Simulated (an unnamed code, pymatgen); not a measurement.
# What cell gives these lines?

A single-phase powder gives the lines below with Ag Kα (mean) X-rays, λ = 0.560885 Å. Its formula is GaAs2Pb. Its calculated density is 6.25 g/cm³.

The pattern is calculated, not measured: kinematic powder X-ray diffraction, neutral independent atoms without anomalous dispersion, Lorentz-polarisation factor of an unpolarised beam without monochromator (pymatgen; isotropic B of 0.66 Å² (Pb), 0.89 Å² (As) and 0.66 Å² (Ga)). Listed are lines of intensity 0.1 or more between 0° and 17°.

```tsv
2θ (°)	d (Å)	I
5.862	5.4849	11.7
9.139	3.5202	100.0
9.658	3.3313	12.0
10.404	3.0931	7.1
10.854	2.9652	2.5
11.739	2.7425	0.1
11.950	2.6942	16.5
14.214	2.2667	4.5
14.548	2.2149	4.3
14.734	2.1871	23.6
15.057	2.1405	47.9
15.869	2.0316	5.9
16.485	1.9562	0.2
```

Q: What are the crystal system, the lattice parameters and the possible space groups?

The lines index on tetragonal axes, where 1/d² = (h² + k²)/a² + l²/c². Least squares over the listed lines gives 1/a² = 0.026132 and 1/c² = 0.007108 Å⁻².

```
2θ (°)  1/d² obs  hkl  1/d² calc
 5.862   0.03324  101    0.03324
 9.139   0.08070  112    0.08070
 9.658   0.09011  103    0.09011
10.404   0.10452  200    0.10453
10.854   0.11373  004    0.11373
11.739   0.13297  202    0.13296
11.950   0.13777  211    0.13777
14.214   0.19463  213    0.19464
14.548   0.20384  105    0.20384
14.734   0.20905  220    0.20906
15.057   0.21826  204    0.21826
15.869   0.24229  301    0.24230
16.485   0.26133  310    0.26132
```

Cell: a = 6.1860 Å, c = 11.8609 Å; volume 453.9 Å³.

All indices obey h+k+l=2n, so the lattice is body-centred (I). Further conditions: hhl: 2h+l=4n (conditions on zones mark glide planes, those on rows screw axes). Absences alone leave I4_1md and I-42d; intensities must choose among them.

Z = ρV/(1.6605 M) = 6.25 × 453.9/(1.6605 × 426.77) = 4.00, so Z = 4.

Structure used (GaAs₂Pb, I-42d (no. 122)):

```
site  atom    x       y    z
  4b    Pb  1/2       0  1/4
  8d    As  1/4  0.6981  3/8
  4a    Ga    0     1/2  1/4
```

A made-up structure: cell and coordinates come from a r2SCAN relaxation of a made-up starting structure.

Measured cost of the runs behind these results (GaAs2Pb), all on 4 threads of Arm Neoverse V1, shared host:

| program | run | level | atoms | k-mesh | cutoff | wall time |
| --- | --- | --- | --- | --- | --- | --- |
| pymatgen | X-ray powder pattern | – | – | – | – | 1.3 s |
| unnamed code | cell relaxation | r2SCAN | 8 | 6×6×6 | 500 eV | 2.4 min |

[Logs are printed without paths, hosts, clocks, repeated set-up lines and the standing remarks that a program may print on its own settings, such as how far it seeks lower states.]

[A formula made up here can match a known compound.]
